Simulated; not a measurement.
# Simulated STM of Ag(110)-(1x3)-Tl surface alloy, part 2 of 3

Aim: Tersoff-Hamann images and vacuum spectra of Ag(110)-(1x3)-Tl surface alloy.

Plane-wave DFT, PBE, built-in PAW (the session's first sound run).

So far, work function, upper face (eV): step 2 (relaxing the slab) 3.93.

### Step 3. Band densities for the images

This step: plane-wave DFT, PBE, built-in PAW; Tersoff-Hamann images.

In the Tersoff-Hamann model the current follows the density of the states between the Fermi level and the bias, at the tip's place. That density is a faint tail, so the mesh is dense, empty bands are added and converged tightly, and narrow windows give the spectrum.

File input.yaml:

```yaml
crystal:
  lattice:
    - [12.27, 0.0, 0.0]
    - [0.0, 2.8920667351, 0.0]
    - [0.0, 0.0, 23.0841334701]
  atoms:
    - { symbol: Ag, position: [1.7e-09, 0.0, 0.3682182834] }
    - { symbol: Ag, position: [0.3333333317, 0.0, 0.3682182834] }
    - { symbol: Ag, position: [0.6666666667, 0.0, 0.3682182834] }
    - { symbol: Ag, position: [0.1666666667, 0.5, 0.4308601568] }
    - { symbol: Ag, position: [0.5000000017, 0.5, 0.4308601568] }
    - { symbol: Ag, position: [0.8333333317, 0.5, 0.4308601568] }
    - { symbol: Ag, position: [0.0006977971, 0.0, 0.4952300303] }
    - { symbol: Ag, position: [0.3326355363, 0.0, 0.4952300303] }
    - { symbol: Ag, position: [0.6666666667, 0.0, 0.4981365056] }
    - { symbol: Ag, position: [0.1666666667, 0.5, 0.5621344402] }
    - { symbol: Ag, position: [0.5008318466, 0.5, 0.5612917179] }
    - { symbol: Ag, position: [0.8325014867, 0.5, 0.5612917179] }
    - { symbol: Ag, position: [-0.000975879, 0.0, 0.6213214213] }
    - { symbol: Ag, position: [0.3343092123, 0.0, 0.6213214213] }
    - { symbol: Tl, position: [0.6666666667, 0.0, 0.6489218727] }
kpoints:
  mp_grid: { grid: [6, 20, 1] }
hamiltonian:
  xc: pbe
scf:
  occupations: { method: fermi_dirac, width: 0.05 }
  convergence: { dr2_threshold: 1.0e-09 }
  n_extra_bands: 30
efield:
  axis: 3
  dipole_correction: true
  ramp_position: 0.97
  ramp_width: 0.06
output:
  band_densities:
    - { e_range: [-0.3, 0] }
    - { e_range: [-1.0, 0] }
    - { e_range: [-2.0, 0] }
    - { e_range: [0, 0.3] }
    - { e_range: [0, 1.0] }
    - { e_range: [0, 2.0] }
    - { e_range: [-2.0, -1.8] }
    - { e_range: [-1.8, -1.6] }
    - { e_range: [-1.6, -1.4] }
    - { e_range: [-1.4, -1.2] }
    - { e_range: [-1.2, -1.0] }
    - { e_range: [-1.0, -0.8] }
    - { e_range: [-0.8, -0.6] }
    - { e_range: [-0.6, -0.4] }
    - { e_range: [-0.4, -0.2] }
    - { e_range: [-0.2, 0.0] }
    - { e_range: [0.0, 0.2] }
    - { e_range: [0.2, 0.4] }
    - { e_range: [0.4, 0.6] }
    - { e_range: [0.6, 0.8] }
    - { e_range: [0.8, 1.0] }
    - { e_range: [1.0, 1.2] }
    - { e_range: [1.2, 1.4] }
    - { e_range: [1.4, 1.6] }
    - { e_range: [1.6, 1.8] }
    - { e_range: [1.8, 2.0] }
  band_residual_tolerance: 0.0001
  dos: { projected: true, e_range: [-5, 4] }
  write_potential: true
  write_density: true
  volumetric_format: npy
```

On the command line:

```console
$ dft run input.yaml --threads 4 --pin off --max-ram 12288MiB --backend cpu --events-out ev --progress --plain --runs-dir out
```

Numbers of over 12 decimals in the logs are rounded to 6 here.

Output:

```text
[...]
Crystal: 15 atoms, lattice volume = 819.156 Å³
Basis set: ecut = 420 eV, 16001 PW (Γ)
Bands: 170, of which v1, the nominal top of the filled ones, is band 140 counted from 1 (139 counted from 0)
Symmetry: 4 space group operations
[...]
k-points: 44 of 120
[...]
SCF iter   1: F=—  HF=-117708.167569 eV  |F-HF|=—  |Δ(HF+E_count)|=         —  Δρ=9.63e-4  dr2=3.70e-2  ethr=1.77e-3  p=0.026 e·Å  D=5.76e-3 V/Å  ΔV_dip=-0.13 eV  dr2_dipole=1.86e-3  V_vac-E_F(+/−)=3.94/4.07 eV  ⟨swp⟩=6.8  Hψ=29963  notcnv=0  defer=534
[...]
SCF iter  10: F=-117708.180707 eV  HF=-117708.180707 eV  |F-HF|=0.00e0  |Δ(HF+E_count)|=   1.76e-9  Δρ=2.00e-7  dr2=7.09e-10  ethr=1.00e-12  p=0.041 e·Å  D=9.06e-3 V/Å  ΔV_dip=-0.21 eV  dr2_dipole=1.59e-10  V_vac-E_F(+/−)=3.98/4.19 eV  ⟨swp⟩=21.2  Hψ=36143  notcnv=0
SCF 1 converged in 10 iterations: F = -117708.180707 eV  dr2 = 7.09e-10
[...]
SCF converged after 10 iterations
Free energy (F): -117708.180707 eV
[...]
Internal energy: -117708.135746 eV  (E = F + TS)
E sigma→0 (E₀):  -117708.158227 eV
Entropy (-TS):   -0.044962 eV (-2.997 meV/atom)
Fermi energy:    2.679428 eV
Dipole field:    D = 0.009063 V/Å  (p = 0.041030 e·Å, saw-weighted, corrected)
Work function:   Φ+ = 3.9842 eV   Φ− = 4.1935 eV
[...]
--- Band table (eV; the first three rows and the last of 44) ---
  k-point 0: bands = [... 136 lower, -0.1169, 0.1429, 1.1819, 1.2882, 1.5934, 1.6436, 2.3598, 2.8899, ... 26 higher]
  k-point 1: bands = [... 136 lower, -0.1577, 0.2399, 1.2483, 1.3900, 1.6797, 1.7266, 2.4399, 2.9676, ... 26 higher]
  k-point 2: bands = [... 136 lower, 0.0035, 0.4692, 1.4268, 1.6548, 1.9154, 1.9580, 2.6628, 3.1822, ... 26 higher]
  k-point 43: bands = [... 136 lower, 2.8726, 3.3447, 3.4027, 3.7478, 3.9416, 4.1250, 4.4932, 5.0564, ... 26 higher]
--- Band densities, each state counted as filled ---
  window                                       electrons  max residual (eV)  cut levels
  e_range: [-0.3, 0]                            1.316667             2.7e-6           0
  e_range: [-1, 0]                              4.350000             2.7e-6           0
  e_range: [-2, 0]                              8.066667             2.7e-6           0
  e_range: [0, 0.3]                             1.416667             2.1e-5           0
  e_range: [0, 1]                               4.783333             4.7e-5           0
  e_range: [0, 2]                              10.350000             4.7e-5           0
  e_range: [-2, -1.8]                           0.583333             8.0e-7           0
  e_range: [-1.8, -1.6]                         0.500000             7.9e-7           0
  e_range: [-1.6, -1.4]                         0.933333             8.0e-7           0
  e_range: [-1.4, -1.2]                         0.633333             7.7e-7           0
  e_range: [-1.2, -1]                           1.066667             2.2e-6           0
  e_range: [-1, -0.8]                           0.500000             2.0e-6           0
  e_range: [-0.8, -0.6]                         1.183333             2.2e-6           0
  e_range: [-0.6, -0.4]                         0.900000             2.2e-6           0
  e_range: [-0.4, -0.2]                         0.616667             2.1e-6           0
  e_range: [-0.2, 0]                            1.150000             2.7e-6           0
  e_range: [0, 0.2]                             1.033333             2.1e-5           0
  e_range: [0.2, 0.4]                           0.733333             2.0e-5           0
  e_range: [0.4, 0.6]                           0.833333             1.7e-5           0
  e_range: [0.6, 0.8]                           1.133333             4.7e-5           0
  e_range: [0.8, 1]                             1.050000             4.5e-5           0
  e_range: [1, 1.2]                             1.200000             4.3e-5           0
  e_range: [1.2, 1.4]                           1.283333             3.1e-5           0
  e_range: [1.4, 1.6]                           0.966667             1.5e-5           0
  e_range: [1.6, 1.8]                           0.966667             3.3e-5           0
  e_range: [1.8, 2]                             1.150000             3.5e-5           0
```

Run time: 4.5 min. Hardware: 4 threads of Arm Neoverse V2, shared host; peak memory 7.1 GiB.

In the SCF lines HF is the Harris–Foulkes energy and dr2 the Hartree energy of the density residual, in eV; the loop may stop once dr2 is under the threshold and the program's other checks hold. Hψ counts applications of the Hamiltonian.

This step gave:

```yaml
energy_at_zero_smearing: -117708.1582 eV
work_function_upper_face: 3.984 eV
work_function_lower_face: 4.193 eV
dipole_along_the_normal: 0.04103 e·Å
decay_constant_at_minus_0p3_v: 1.046 Å⁻¹
decay_constant_at_minus_1_v: 1.108 Å⁻¹
decay_constant_at_minus_2_v: 1.135 Å⁻¹
decay_constant_at_plus_0p3_v: 1.062 Å⁻¹
decay_constant_at_plus_1_v: 0.9780 Å⁻¹
decay_constant_at_plus_2_v: 0.9100 Å⁻¹
step_between_the_vacuum_levels: -0.2092 eV
```

Tip height over the top atom over a1 and a2. Constant current at the density 1.473e-04 e/Å^3, sample bias +0.3 V.

Ten even steps from '_' (1.62 Å) to '@' (3.14 Å):
```
--::::..______..::::--::::::--++**%%@@@@@@@@@@%%**++--::::::
--::::..______..::::--::::::--==**%%@@@@@@@@@@%%**==--::::::
::::::..______..::::::::::::--==**%%@@@@@@@@@@%%**==--::::::
::::::..______..::::::::::::--==**%%@@@@@@@@@@%%**==--::::::
::::::..______..::::::::::::--==**##%%@@@@@@%%##**==--::::::
::::::..______..::::::::::::--==**##%%@@@@@@%%##**==--::::::
::::::..______..::::::::::::::==**##%%@@@@@@%%##**==::::::::
::::....______....::::::::::::==**##%%@@@@@@%%##**==::::::::
::::....______....::::::::::::==**##%%@@@@@@%%##**==::::::::
::::....______....::::::::::::==**##%%@@@@@@%%##**==::::::::
::::....______....::::::::::::==**##%%@@@@@@%%##**==::::::::
::::....______....::::::::::::==**##%%@@@@@@%%##**==::::::::
::::::..______..::::::::::::::==**##%%@@@@@@%%##**==::::::::
::::::..______..::::::::::::--==**##%%@@@@@@%%##**==--::::::
::::::..______..::::::::::::--==**##%%@@@@@@%%##**==--::::::
::::::..______..::::::::::::--==**%%@@@@@@@@@@%%**==--::::::
::::::..______..::::::::::::--==**%%@@@@@@@@@@%%**==--::::::
--::::..______..::::--::::::--==**%%@@@@@@@@@@%%**==--::::::
--::::..______..::::--::::::--++**%%@@@@@@@@@@%%**++--::::::
--::::..______..::::----::::--++**%%@@@@@@@@@@%%**++--::::--
```
Columns: a1 from 0 to 0.967; rows upwards: a2 from 0 to 0.95.

Tip height over the top atom over a1 and a2. Constant current at the density 3.718e-05 e/Å^3, sample bias +1 V.

Values in Å, 12 rows by 16 columns, each cell a mean:
```
3.88 3.83 3.78 3.79 3.84 3.88 3.89 3.90 4.03 4.19 4.28 4.27 4.16 4.01 3.90 3.89
3.88 3.83 3.78 3.78 3.84 3.88 3.89 3.90 4.02 4.18 4.28 4.27 4.16 4.00 3.90 3.89
3.88 3.83 3.78 3.78 3.84 3.88 3.88 3.90 4.02 4.18 4.27 4.26 4.15 4.00 3.90 3.88
3.88 3.83 3.77 3.78 3.84 3.88 3.88 3.90 4.01 4.17 4.26 4.25 4.15 3.99 3.89 3.88
3.88 3.83 3.77 3.78 3.84 3.88 3.88 3.90 4.01 4.16 4.26 4.25 4.14 3.99 3.89 3.88
3.87 3.83 3.77 3.78 3.83 3.88 3.88 3.89 4.01 4.16 4.26 4.25 4.14 3.99 3.89 3.88
3.88 3.83 3.77 3.78 3.84 3.88 3.88 3.90 4.01 4.16 4.26 4.25 4.14 3.99 3.89 3.88
3.88 3.83 3.77 3.78 3.84 3.88 3.88 3.90 4.01 4.17 4.26 4.25 4.15 3.99 3.89 3.88
3.88 3.83 3.78 3.78 3.84 3.88 3.88 3.90 4.02 4.17 4.27 4.26 4.15 4.00 3.89 3.88
3.88 3.83 3.78 3.78 3.84 3.88 3.88 3.90 4.02 4.18 4.27 4.27 4.16 4.00 3.90 3.89
3.88 3.83 3.78 3.79 3.84 3.88 3.89 3.90 4.02 4.18 4.28 4.27 4.16 4.00 3.90 3.89
3.88 3.83 3.78 3.79 3.84 3.88 3.89 3.90 4.03 4.19 4.28 4.27 4.16 4.01 3.90 3.89
```
Columns: a1 from 0 to 0.967; rows upwards: a2 from 0 to 0.95.

Tip height over the top atom over a1 and a2. Constant current at the density 1.891e-03 e/Å^3, sample bias +2 V.

Ten even steps from '0' (1.91 Å) to '9' (2.98 Å):
```
554210124555443457899987543445
554210124555443457899987543445
554210124555433357899987533345
544210124455433357899987533345
543210123455433356899986533345
543200023455433356889886533345
543200023455433346789876433345
543200023455432346788876432345
543200023455432346788876432345
543200023455432346788876432345
543200023455432346788876432345
543200023455432346788876432345
543200023455433346789876433345
543200023455433356889886533345
543210123455433356899986533345
544210124455433357899987533345
554210124555433357899987533345
554210124555443457899987543445
554210124555443457899987543445
554210124555443457899987543445
```
Columns: a1 from 0 to 0.967; rows upwards: a2 from 0 to 0.95.

Tip height over the top atom over a1 and a2. Constant current at the density 2.177e-05 e/Å^3, sample bias -2 V.

Ten even steps from '0' (3.49 Å) to '9' (4.45 Å):
```
111000001111223568999998653221
111000001111223568999998653221
111000001111223568999998653221
111000001111223568999998653221
111000001111223568999998653221
111000001111123568999998653211
110000000111123568999998653211
110000000111123568999998653211
110000000111123568999998653211
110000000111123568999998653211
110000000111123568999998653211
110000000111123568999998653211
110000000111123568999998653211
111000001111123568999998653211
111000001111223568999998653221
111000001111223568999998653221
111000001111223568999998653221
111000001111223568999998653221
111000001111223568999998653221
111000001111223568999998653221
```
Columns: a1 from 0 to 0.967; rows upwards: a2 from 0 to 0.95.

Density over a1 and a2. Constant height 4 Å over the top atom, sample bias -2 V.

Ten even steps from '_' (0.69 × 1e-5 e/Å³) to '@' (6.36 × 1e-5 e/Å³):
```
____________________________..::==**##@@@@@@##**==::..______
____________________________..::==++##@@@@@@##++==::..______
____________________________..::==++##@@@@@@##++==::..______
____________________________..::==++##@@@@@@##++==::..______
____________________________..::==++##@@@@@@##++==::..______
____________________________..::==++##@@@@@@##++==::..______
____________________________..::==++##@@@@@@##++==::..______
____________________________..::--++##@@@@@@##++--::..______
____________________________..::--++##@@@@@@##++--::..______
____________________________..::--++##@@@@@@##++--::..______
____________________________..::--++##@@@@@@##++--::..______
____________________________..::--++##@@@@@@##++--::..______
____________________________..::==++##@@@@@@##++==::..______
____________________________..::==++##@@@@@@##++==::..______
____________________________..::==++##@@@@@@##++==::..______
____________________________..::==++##@@@@@@##++==::..______
____________________________..::==++##@@@@@@##++==::..______
____________________________..::==++##@@@@@@##++==::..______
____________________________..::==**##@@@@@@##**==::..______
____________________________..::==**##@@@@@@##**==::..______
```
Columns: a1 from 0 to 0.967; rows upwards: a2 from 0 to 0.95.

Local density of states 4 A over the top atom against energy, zero at the Fermi level; values in e/(Å³ eV):

| energy (eV) | mean over the cell | over Tl (atom 15) | over Ag (atom 13) |
| --- | --- | --- | --- |
| -1.90 | 2.8e-6 | 8.1e-6 | 1.0e-6 |
| -1.70 | 1.6e-6 | 5.8e-6 | 5.7e-7 |
| -1.50 | 6.5e-6 | 9.5e-6 | 6.4e-6 |
| -1.30 | 4.6e-6 | 5.0e-6 | 5.6e-6 |
| -1.10 | 6.9e-6 | 9.7e-6 | 6.0e-6 |
| -0.90 | 5.7e-6 | 1.4e-5 | 3.7e-6 |
| -0.70 | 1.9e-5 | 6.6e-5 | 5.9e-6 |
| -0.50 | 1.3e-5 | 4.6e-5 | 3.4e-6 |
| -0.30 | 1.3e-5 | 3.8e-5 | 5.3e-6 |
| -0.10 | 3.5e-5 | 1.1e-4 | 9.4e-6 |
| 0.10 | 2.9e-5 | 8.9e-5 | 9.3e-6 |
| 0.30 | 1.1e-5 | 3.5e-5 | 3.2e-6 |
| 0.50 | 2.8e-5 | 7.5e-5 | 1.1e-5 |
| 0.70 | 5.5e-5 | 7.8e-5 | 5.4e-5 |
| 0.90 | 6.3e-5 | 7.6e-5 | 7.1e-5 |
| 1.10 | 7.5e-5 | 1.2e-4 | 7.1e-5 |
| 1.30 | 8.1e-5 | 9.0e-5 | 9.5e-5 |
| 1.50 | 7.8e-5 | 1.7e-4 | 6.8e-5 |
| 1.70 | 8.6e-5 | 1.6e-4 | 8.6e-5 |
| 1.90 | 1.5e-4 | 3.9e-4 | 7.0e-5 |

States from 0 to 2 eV. Table of planar mean of the window's density by height over the top atom:

| height over the top atom (Å) | planar mean of the window's density (e/Å³) |
| --- | --- |
| 1.50 | 0.00975 |
| 1.75 | 0.00662 |
| 2.00 | 0.00441 |
| 2.25 | 0.00290 |
| 2.50 | 0.00189 |
| 2.75 | 0.00123 |
| 3.00 | 7.9e-4 |
| 3.25 | 5.1e-4 |
| 3.50 | 3.2e-4 |
| 3.75 | 2.1e-4 |
| 4.00 | 1.3e-4 |
| 4.25 | 8.2e-5 |
| 4.50 | 5.2e-5 |
| 4.75 | 3.3e-5 |
| 5.00 | 2.1e-5 |
| 5.25 | 1.3e-5 |
| 5.50 | 8.3e-6 |
| 5.75 | 5.3e-6 |
| 6.00 | 3.4e-6 |
| 6.25 | 2.1e-6 |
| 6.50 | 1.4e-6 |
| 6.75 | 8.7e-7 |

Projected DOS per atom over height of the atomic layer and energy from the Fermi level. Layers: Ag3 Ag3 Ag3 Ag3 Ag2 Tl from below.

Ten even steps from '_' (0.05 states/eV) to '@' (5.05 states/eV), each cell a mean:
```
__________..
__________..
____________
__________..
__________..
__________..
____________
__________..
__________..
__________..
__________..
__________..
____________
____________
____________
____________
::::::::::__
@@##****@@__
%%++****%%__
%%==++++%%__
##****####__
**%%==##++__
```
Columns: height of the atomic layer (Å) from 8.5 to 15.0 (not evenly spaced); rows upwards: energy from the Fermi level (eV) from -4.97 to 3.92.

Band density in the ca plane at fractional y = 0.000, with atoms of Ag and Tl within 0.2 Å of it.

Ten steps, logarithmic in the rise over the least value, from '0' (0.00 × 1e-2 Å⁻³) to '9' (2.92 × 1e-2 Å⁻³), each cell a mean:
```
34566875444579864444687654321000000000000000
24556555444555544444556554321000000000000000
23455665555555555555555543211000000000000000
23455666555555555555555443221100000000000000
23455666655555555556655544332110000000000000
34566655555655555556655566543211000000000000
45676665455666655555554556664321000000000000
46777997446679975555537666765321000000000000
45777886445678875555536666765321000000000000
45666555555655555556654566654321000000000000
34556666555655555556655555543210000000000000
23455666655555555556655443322100000000000000
23455666555555555555555443211000000000000000
23456655555555554445555543211000000000000000
24566664444566654444566654321000000000000000
34566985444689974444798654321000000000000000
34556875444579865444787654321000000000000000
23556555445556655555556654321000000000000000
23455655555566666555565543210000000000000000
12345566555556666666655443210000000000000000
12345565555566666666655543210000000000000000
23455655555556655555556553211000000000000000
24556654445567765444566654321000000000000000
34556985444689975445798554321000000000000000
```
Columns run along c (16.0 Å, from fractional 0.29 to 0.98 of the cell), rows up along a (12.3 Å). Atoms in or near the plane, at fractional coordinates: Ag at (0.37, 0.00), Ag at (0.37, 0.33), Ag at (0.37, 0.67), Ag at (0.50, 0.00), Ag at (0.50, 0.33), Ag at (0.50, 0.67), Ag at (0.62, 0.00), Ag at (0.62, 0.33), Tl at (0.65, 0.67).

Band density in the ca plane at fractional y = 0.000, with atoms of Ag and Tl within 0.2 Å of it.

Ten steps, logarithmic in the rise over the least value, from '0' (0.00 × 1e-2 Å⁻³) to '9' (9.51 × 1e-2 Å⁻³), each cell a mean:
```
35667886445689875445787665421000000000000000
34566555445555555444556654321000000000000000
23455555555555555555555543211000000000000000
23345555555555555555655543321000000000000000
23445555555555555556665554432100000000000000
24556555555555555556666666543210000000000000
34666665445567765555555567654321000000000000
35667986445689985555537766765321000000000000
35666886445679975555546666764321000000000000
34566555445556655556655667654211000000000000
23455555555555555556666665543210000000000000
23345555555555555556665544321100000000000000
23445555555555555555555543221000000000000000
23456555555555555555555554321000000000000000
34666665445566665444566665321000000000000000
35677986445689976445898765421000000000000000
35667886445689875445787665421000000000000000
34566555444555555445556654321000000000000000
23455555555555555555555543211000000000000000
12344555555555555555555443210000000000000000
22345555555555555555555443210000000000000000
23455555545555555555556554311000000000000000
34566665444567665445566665321000000000000000
35677986445789976446898765421000000000000000
```
Columns run along c (16.0 Å, from fractional 0.29 to 0.98 of the cell), rows up along a (12.3 Å). Atoms in or near the plane, at fractional coordinates: Ag at (0.37, 0.00), Ag at (0.37, 0.33), Ag at (0.37, 0.67), Ag at (0.50, 0.00), Ag at (0.50, 0.33), Ag at (0.50, 0.67), Ag at (0.62, 0.00), Ag at (0.62, 0.33), Tl at (0.65, 0.67).

[end of part 2 of 3]

[Logs are printed without paths, hosts, clocks, repeated set-up lines and the standing remarks that a program may print on its own settings, such as how far it seeks lower states.]

[Hosts, paths, dates, database ids (printed as entryN), source tags and the programs' standing remarks are cut or masked in the printed files.]
